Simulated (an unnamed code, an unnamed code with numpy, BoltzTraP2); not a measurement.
# Strain and the band edges of CdSnSe2 (invented, CuAu-ordered zincblende type)

Wanted: volume and shear deformation potentials of CdSnSe2 (invented, CuAu-ordered zincblende type), with elastic constants from the same runs. The cell was relaxed beforehand at this level; its volume lies 20.3 % over that of the starting entry.

Main program and level: unnamed code; DFT PBE, scalar-relativistic, plane waves, PAW.

This is a report of a sequence of runs, with most program output left out.

## 1. Starting point

Symmetry: P-4m2, No. 115, tetragonal system. The conventional cell has a = 4.546 Å, b = 4.546 Å, c = 6.634 Å, α = 90.00°, β = 90.00°, γ = 90.00°. Nearest to Cd lie 4 Se at 2.71 Å. Sn has 4 Se at 2.92 Å nearest. Nearest to Se lie 2 Cd at 2.71 Å and 2 Sn at 2.92 Å. Farther neighbours and most contacts between anions are not listed.

## 2. Tighter thresholds

The runs that follow take small differences, which need a base closer to rest than an ordinary relaxation gives.

Contents of input.yaml:

```yaml
crystal:
  lattice:
    - [4.5457107505, 0.0, 0.0]
    - [0.0, 4.5457107505, 0.0]
    - [0.0, 0.0, 6.6337412526]
  atoms:
    - { symbol: Cd, position: [0.0, 0.0, 0.0] }
    - { symbol: Sn, position: [0.5, 0.5, 0.5] }
    - { symbol: Se, position: [0.0, 0.5, 0.2225212262] }
    - { symbol: Se, position: [0.5, 0.0, 0.7774787738] }
kpoints:
  mp_grid: { grid: [8, 8, 6] }
hamiltonian:
  xc: pbe
scf:
  occupations: { method: fixed }
output:
  forces: true
  stress: true
  eigenvalues: true
relax:
  adjacent_minimum: "off"
  f_tol: 0.001
  max_steps: 60
  cell: { stress_tol: 0.01 }
```

Started as:

```sh
dft run input.yaml --threads 2 --pin off --max-ram 5120MiB --backend cpu --events-out ev --progress --plain --runs-dir out
```

Elapsed: 28 s, on 2 threads of Arm Neoverse V2, shared host; peak memory 0.55 GiB; 55 s of CPU time.

Little changed from the start: no atom moved by 0.005 Å and no cell edge by 0.1 %.

This step gave:

| Item | Value |
| --- | --- |
| free energy | -25218.3349 eV |
| pressure | 1.68e-4 GPa |
| energy per atom | -6304.5837 eV |
| volume per atom | 34.27 Å³ |
| VBM k | -0.5, -0.5, -0.5 |
| CBM k | 0, -0.5, -0.5 |
| gap on the ground-state mesh | 0.3071 eV |
| direct gap on the ground-state mesh | 0.7634 eV |

## 3. Effective masses

The curvature is taken from levels at small steps around each extremum, in 13 directions and at two step lengths.

input.yaml, the sections that differ from step 2:

```yaml
scf:
  occupations: { method: gaussian, width: 0.01 }
  n_extra_bands: 10
output:
  eigenvalues: true
  eigenstates:
    kpoints:
      - [0.0, -0.5, -0.5]
      - [0.005787779, -0.5, -0.5]
      - [0.0, -0.494212221, -0.5]
      - [0.0, -0.5, -0.491553658]
      - [0.004092578, -0.495907422, -0.5]
      - [0.004092578, -0.504092578, -0.5]
      - [0.004092578, -0.5, -0.494027535]
      - [0.004092578, -0.5, -0.505972465]
      [... 257 more points cut here ...]
checkpoint:
  read: start.run
  write: ck
  compress: false
  write_wavefunctions: false
  write_every: 100000
# crystal, kpoints, hamiltonian: as in step 2
# relax: removed
```

Run time: 62 s. Hardware: 2 threads; peak memory 0.91 GiB.

Numbers from this step:

- gap: 0.3071 eV
- least direct gap at the extrema: 0.7634 eV

Principal masses from central differences at 0.008 and 0.03 1/Å; none where several bands meet, where no mass tensor could be fitted or where the gap at the point is too small for a parabola. Band extrema:

```
      band          point      k1    k2    k3  valleys in the zone  degeneracy  E - E_VBM (eV)  direct gap there (eV)  m1 (m_e)  m2 (m_e)  m3 (m_e)  DOS mass of one valley (m_e)  conductivity mass (m_e)  non-parabolicity (1/eV)
conduction              R       0  -0.5  -0.5                    2           1          0.3071                  2.007     0.234     0.249     0.617                          0.33                    0.302                        -
conduction              Z       0     0  -0.5                    1           1          0.4262                 0.7634     0.256     0.431     0.431                         0.362                    0.351                        -
conduction              M    -0.5  -0.5     0                    1           2          0.7013                   1.43         -         -         -                             -                        -                        -
   valence              A    -0.5  -0.5  -0.5                    1           1               0                  1.951     0.447     0.815     0.815                         0.667                     0.64                        -
   valence  (0.18,-0.5,0)  0.1759  -0.5     0                    4           1         -0.2615                  1.999     0.449     0.566      3.06                          0.92                    0.695                        -
```

The refined gap is 0.307 eV, within a few meV of the value on the ground-state mesh.

## 4. Strained cell: uniform, +0.5 %

Uniform scaling of the cell gives the volume potentials and the stiffness against it.

The cell differs from the one that the last finished run ended in (a 4.546 → 4.568 Å, b 4.546 → 4.568 Å, c 6.634 → 6.667 Å).

Contents of input.yaml:

```yaml
crystal:
  lattice:
    - [4.5684393043, 0.0, 0.0]
    - [0.0, 4.5684393043, 0.0]
    - [0.0, 0.0, 6.6669099589]
  atoms:
    - { symbol: Cd, position: [0.0, 0.0, 0.0] }
    - { symbol: Sn, position: [0.5, 0.5, 0.5] }
    - { symbol: Se, position: [0.0, 0.5, 0.2225212262] }
    - { symbol: Se, position: [0.5, 0.0, 0.7774787738] }
kpoints:
  mp_grid: { grid: [6, 6, 4] }
hamiltonian:
  xc: pbe
scf:
  occupations: { method: gaussian, width: 0.01 }
  n_extra_bands: 8
output:
  forces: true
  stress: true
  eigenvalues: true
  eigenstates:
    kpoints:
      - [0.0, 0.5, 0.5]
      - [0.5, 0.0, 0.5]
      - [0.0, 0.0, 0.5]
      - [0.5, 0.5, 0.0]
      - [0.5, 0.5, 0.5]
  write_potential: true
  volumetric_format: npy
relax:
  adjacent_minimum: "off"
  f_tol: 0.002
  max_steps: 30
```

Wall time 21 s (2 threads); peak memory 0.47 GiB.

No atom moved by 0.005 Å in the relaxation.

From the run's Fermi level; bands 1 to 33 are filled. Levels at the listed points:

| k1 | k2 | k3 | band 31 (eV) | band 32 (eV) | band 33 (eV) | band 34 (eV) | band 35 (eV) | band 36 (eV) |
| --- | --- | --- | --- | --- | --- | --- | --- | --- |
| 0 | 0.5 | 0.5 | -2.295 | -2.125 | -1.829 | 0.1611 | 2.254 | 2.637 |
| 0.5 | 0 | 0.5 | -2.295 | -2.125 | -1.829 | 0.1611 | 2.254 | 2.637 |
| 0 | 0 | 0.5 | -2.356 | -2.356 | -0.4955 | 0.2808 | 1.769 | 2.433 |
| 0.5 | 0.5 | 0 | -3.278 | -2.86 | -0.8676 | 0.5862 | 0.5862 | 2.194 |
| 0.5 | 0.5 | 0.5 | -3.493 | -3.161 | -0.1608 | 1.802 | 1.802 | 3.259 |

The pressure is -0.53 GPa.

## 5. Strained cell: uniform, -0.5 %

The opposite sign, so that central differences cancel the even orders.

The cell differs from the one that the last finished run ended in (a 4.568 → 4.523 Å, b 4.568 → 4.523 Å, c 6.667 → 6.601 Å).

input.yaml, as its differences from that of step 4:

```diff
@@ -2,5 +2,5 @@
   lattice:
-    - [4.5684393043, 0.0, 0.0]
-    - [0.0, 4.5684393043, 0.0]
-    - [0.0, 0.0, 6.6669099589]
+    - [4.5229821967, 0.0, 0.0]
+    - [0.0, 4.5229821967, 0.0]
+    - [0.0, 0.0, 6.6005725463]
   atoms:
```

It took 21 s on 2 threads; peak memory 0.46 GiB; 41 s of CPU time.

Hardly anything moved in the relaxation; the energy changed by under 0.2 meV an atom.

From the run's Fermi level; bands 1 to 33 are filled. Levels at the listed points:

```csv
k1,k2,k3,band 31 (eV),band 32 (eV),band 33 (eV),band 34 (eV),band 35 (eV),band 36 (eV)
0,0.5,0.5,-2.382,-2.213,-1.878,0.1457,2.258,2.641
0.5,0,0.5,-2.382,-2.213,-1.878,0.1457,2.258,2.641
0,0,0.5,-2.453,-2.453,-0.4842,0.2634,1.785,2.362
0.5,0.5,0,-3.418,-2.989,-0.8964,0.5077,0.5077,2.178
0.5,0.5,0.5,-3.649,-3.305,-0.1454,1.792,1.792,3.351
```

The pressure is 0.58 GPa.

## 6. Strained cell: along x, +0.5 %

A stretch along x gives the potentials and stresses for that axis.

The cell differs from the one that the last finished run ended in (a 4.523 → 4.568 Å, b 4.523 → 4.546 Å, c 6.601 → 6.634 Å).

input.yaml, as its differences from that of step 5:

```diff
@@ -2,5 +2,5 @@
   lattice:
-    - [4.5229821967, 0.0, 0.0]
-    - [0.0, 4.5229821967, 0.0]
-    - [0.0, 0.0, 6.6005725463]
+    - [4.5684393043, 0.0, 0.0]
+    - [0.0, 4.5457107505, 0.0]
+    - [0.0, 0.0, 6.6337412526]
   atoms:
```

The job ended after 41 s (2 threads; peak memory 0.52 GiB).

No atom moved by 0.005 Å in the relaxation.

From the run's Fermi level; bands 1 to 33 are filled. Levels at the listed points:

| k1 | k2 | k3 | band 31 (eV) | band 32 (eV) | band 33 (eV) | band 34 (eV) | band 35 (eV) | band 36 (eV) |
| --- | --- | --- | --- | --- | --- | --- | --- | --- |
| 0 | 0.5 | 0.5 | -2.328 | -2.175 | -1.859 | 0.1517 | 2.243 | 2.637 |
| 0.5 | 0 | 0.5 | -2.317 | -2.151 | -1.837 | 0.1638 | 2.257 | 2.636 |
| 0 | 0 | 0.5 | -2.411 | -2.381 | -0.4972 | 0.2729 | 1.761 | 2.405 |
| 0.5 | 0.5 | 0 | -3.321 | -2.902 | -0.8764 | 0.5549 | 0.5652 | 2.193 |
| 0.5 | 0.5 | 0.5 | -3.544 | -3.21 | -0.1517 | 1.797 | 1.812 | 3.293 |

## 7. Strained cell: along x, -0.5 %

The same strain reversed: the difference of the two runs gives the linear term.

The cell differs from the one that the last finished run ended in (a 4.568 → 4.523 Å).

input.yaml, as its differences from that of step 6:

```diff
@@ -2,3 +2,3 @@
   lattice:
-    - [4.5684393043, 0.0, 0.0]
+    - [4.5229821967, 0.0, 0.0]
     - [0.0, 4.5457107505, 0.0]
```

Run time: 41 s. Hardware: 2 threads; peak memory 0.52 GiB; 81 s of CPU time.

No atom moved by 0.005 Å in the relaxation.

From the run's Fermi level; bands 1 to 33 are filled. Levels at the listed points:

| k1 | k2 | k3 | band 31 (eV) | band 32 (eV) | band 33 (eV) | band 34 (eV) | band 35 (eV) | band 36 (eV) |
| --- | --- | --- | --- | --- | --- | --- | --- | --- |
| 0 | 0.5 | 0.5 | -2.343 | -2.156 | -1.842 | 0.1619 | 2.276 | 2.649 |
| 0.5 | 0 | 0.5 | -2.353 | -2.181 | -1.864 | 0.149 | 2.262 | 2.648 |
| 0 | 0 | 0.5 | -2.421 | -2.39 | -0.4776 | 0.2796 | 1.798 | 2.399 |
| 0.5 | 0.5 | 0 | -3.359 | -2.94 | -0.8814 | 0.5355 | 0.5466 | 2.187 |
| 0.5 | 0.5 | 0.5 | -3.583 | -3.249 | -0.149 | 1.787 | 1.804 | 3.323 |

## 8. Strained cell: along z, +0.5 %

A stretch along z gives the potentials and stresses for that axis.

The cell differs from the one that the last finished run ended in (a 4.523 → 4.546 Å, c 6.634 → 6.667 Å).

input.yaml, as its differences from that of step 7:

```diff
@@ -2,5 +2,5 @@
   lattice:
-    - [4.5229821967, 0.0, 0.0]
+    - [4.5457107505, 0.0, 0.0]
     - [0.0, 4.5457107505, 0.0]
-    - [0.0, 0.0, 6.6337412526]
+    - [0.0, 0.0, 6.6669099589]
   atoms:
```

Elapsed: 20 s, on 2 threads; peak memory 0.46 GiB; 40 s of CPU time.

From the run's Fermi level; bands 1 to 33 are filled. Levels at the listed points:

```
 k1   k2   k3  band 31 (eV)  band 32 (eV)  band 33 (eV)  band 34 (eV)  band 35 (eV)  band 36 (eV)
  0  0.5  0.5        -2.321        -2.131        -1.834        0.1587         2.273         2.649
0.5    0  0.5        -2.321        -2.131        -1.834        0.1587         2.273         2.649
  0    0  0.5        -2.366        -2.366       -0.4765        0.2877         1.806         2.427
0.5  0.5    0        -3.316        -2.898       -0.8727        0.5675        0.5675         2.189
0.5  0.5  0.5        -3.532          -3.2       -0.1585         1.792         1.792         3.289
```

## 9. Strained cell: along z, -0.5 %

The cell differs from the one that the last finished run ended in (c 6.667 → 6.601 Å).

input.yaml, as its differences from that of step 8:

```diff
@@ -4,3 +4,3 @@
     - [0.0, 4.5457107505, 0.0]
-    - [0.0, 0.0, 6.6669099589]
+    - [0.0, 0.0, 6.6005725463]
   atoms:
```

Wall time 21 s (2 threads); peak memory 0.46 GiB; 41 s of CPU time.

From the run's Fermi level; bands 1 to 33 are filled. Levels at the listed points:

| k1 | k2 | k3 | band 31 (eV) | band 32 (eV) | band 33 (eV) | band 34 (eV) | band 35 (eV) | band 36 (eV) |
| --- | --- | --- | --- | --- | --- | --- | --- | --- |
| 0 | 0.5 | 0.5 | -2.355 | -2.208 | -1.874 | 0.1483 | 2.239 | 2.63 |
| 0.5 | 0 | 0.5 | -2.355 | -2.208 | -1.874 | 0.1483 | 2.239 | 2.63 |
| 0 | 0 | 0.5 | -2.443 | -2.443 | -0.504 | 0.2574 | 1.748 | 2.369 |
| 0.5 | 0.5 | 0 | -3.379 | -2.95 | -0.8913 | 0.5274 | 0.5274 | 2.185 |
| 0.5 | 0.5 | 0.5 | -3.609 | -3.266 | -0.1481 | 1.802 | 1.802 | 3.321 |

## 10. Deformation potentials

Levels of different cells share no zero. Differences between bands need none; single edges are taken against the potential at the nuclei and a deep semicore band.

This step: DFT PBE, scalar-relativistic, plane waves, PAW (unnamed code with numpy post-processing).

Numbers from this step:

* modulus for uniform scaling (Voigt): 37 GPa
* conduction volume potential: -2.122 eV, from the deepest semicore band
* valence volume potential: -3.149 eV, from the deepest semicore band
* longitudinal constants: 44.7, 44.7, 47.3 GPa, along x, y and z of the run's Cartesian frame, ions relaxed
* effective acoustic potentials: 3.48, 4.88 eV, electrons and holes, as the scattering model takes them: the volume part, with a shear part where a uniaxial potential or b and d were obtained; below cubic symmetry the r.m.s. over the strain directions that were run, each counted once
* bulk modulus: 36.4 GPa
* volume deformation potential of the gap: 1.027 eV, dE_gap/dlnV
* pressure coefficient of the gap: -19.8 meV/GPa

Central differences at +-0.005; hydro per unit volume strain; mean over a degenerate set; potential at the nuclei: smooth potential under a Gaussian of 0.2 Å, mean over atoms; neither reference gives absolute potentials. Deformation, by row:

| strain | band | point | kx (Å⁻¹) | ky (Å⁻¹) | kz (Å⁻¹) | dE/d(strain), from the electrostatic potential at the nuclei (eV) | the same from the deepest semicore band (eV) | lowest branch less the mean (eV) | highest branch less the mean (eV) |
| --- | --- | --- | --- | --- | --- | --- | --- | --- | --- |
| hydro | conduction | R | 0 | -0.691 | -0.474 | -1.866 | -2.122 | - | - |
| hydro | conduction | Z | 0 | 0 | -0.474 | -1.799 | -2.055 | - | - |
| hydro | conduction | M | -0.691 | -0.691 | 0 | 0.237 | -0.019 | 0 | 0 |
| hydro | valence | A | -0.691 | -0.691 | -0.474 | -2.892 | -3.149 | - | - |
| xx | conduction | R | 0 | -0.691 | -0.474 | -2.108 | -2.082 | - | - |
| xx | conduction | R | -0.691 | 0 | -0.474 | 0.386 | 0.411 | - | - |
| xx | conduction | Z | 0 | 0 | -0.474 | -1.762 | -1.736 | - | - |
| xx | conduction | M | -0.691 | -0.691 | 0 | 0.807 | 0.832 | -1.073 | 1.073 |
| xx | valence | A | -0.691 | -0.691 | -0.474 | -1.364 | -1.338 | - | - |
| zz | conduction | R | 0 | -0.691 | -0.474 | -3.865 | -4.691 | - | - |
| zz | conduction | Z | 0 | 0 | -0.474 | -1.873 | -2.699 | - | - |
| zz | conduction | M | -0.691 | -0.691 | 0 | -0.895 | -1.721 | 0 | 0 |
| zz | valence | A | -0.691 | -0.691 | -0.474 | -5.942 | -6.768 | - | - |

One per cent more volume, by uniform scaling, moves the gap of 0.31 eV by +10 meV.

## 11. Results

| Item | Value |
| --- | --- |
| modulus for uniform scaling (Voigt) | 37 GPa |
| conduction volume potential | -2.122 eV, from the deepest semicore band |
| valence volume potential | -3.149 eV, from the deepest semicore band |
| longitudinal constants | 44.7, 44.7, 47.3 GPa, along x, y and z of the run's Cartesian frame, ions relaxed |
| effective acoustic potentials | 3.48, 4.88 eV, electrons and holes, as the scattering model takes them: the volume part, with a shear part where a uniaxial potential or b and d were obtained; below cubic symmetry the r.m.s. over the strain directions that were run, each counted once |
| bulk modulus | 36.4 GPa |
| volume deformation potential of the gap | 1.027 eV, dE_gap/dlnV |
| pressure coefficient of the gap | -19.8 meV/GPa |

**Reading.** The gap changes by 1.03 eV per unit of uniform volume strain, and by -20 meV per GPa of hydrostatic pressure. Uniform shrinking of the cell narrows the gap. Pressure strains the axes unevenly, so the pressure coefficient follows from the strain along each axis and is not the volume potential over the bulk modulus. Differences between bands need no reference. Shifts of a single edge depend on the reference, and neither one used here is absolute. Spin–orbit coupling is left out, which can shift and split bands of the heavier elements. The structure was built on a prototype and is not known to exist; its stability against other structures was not tested. Below cubic symmetry pressure strains the axes unequally, so the pressure coefficient is built from the potentials along the axes and differs from −a/B.

[Launcher and loader lines and one remark on files are left out of these logs.]

[Logs are printed without paths, hosts, clocks, repeated set-up lines and the standing remarks that a program may print on its own settings, such as how far it seeks lower states.]

[Hosts, paths, dates, database ids (printed as entryN), source tags and the programs' standing remarks are cut or masked in the printed files.]
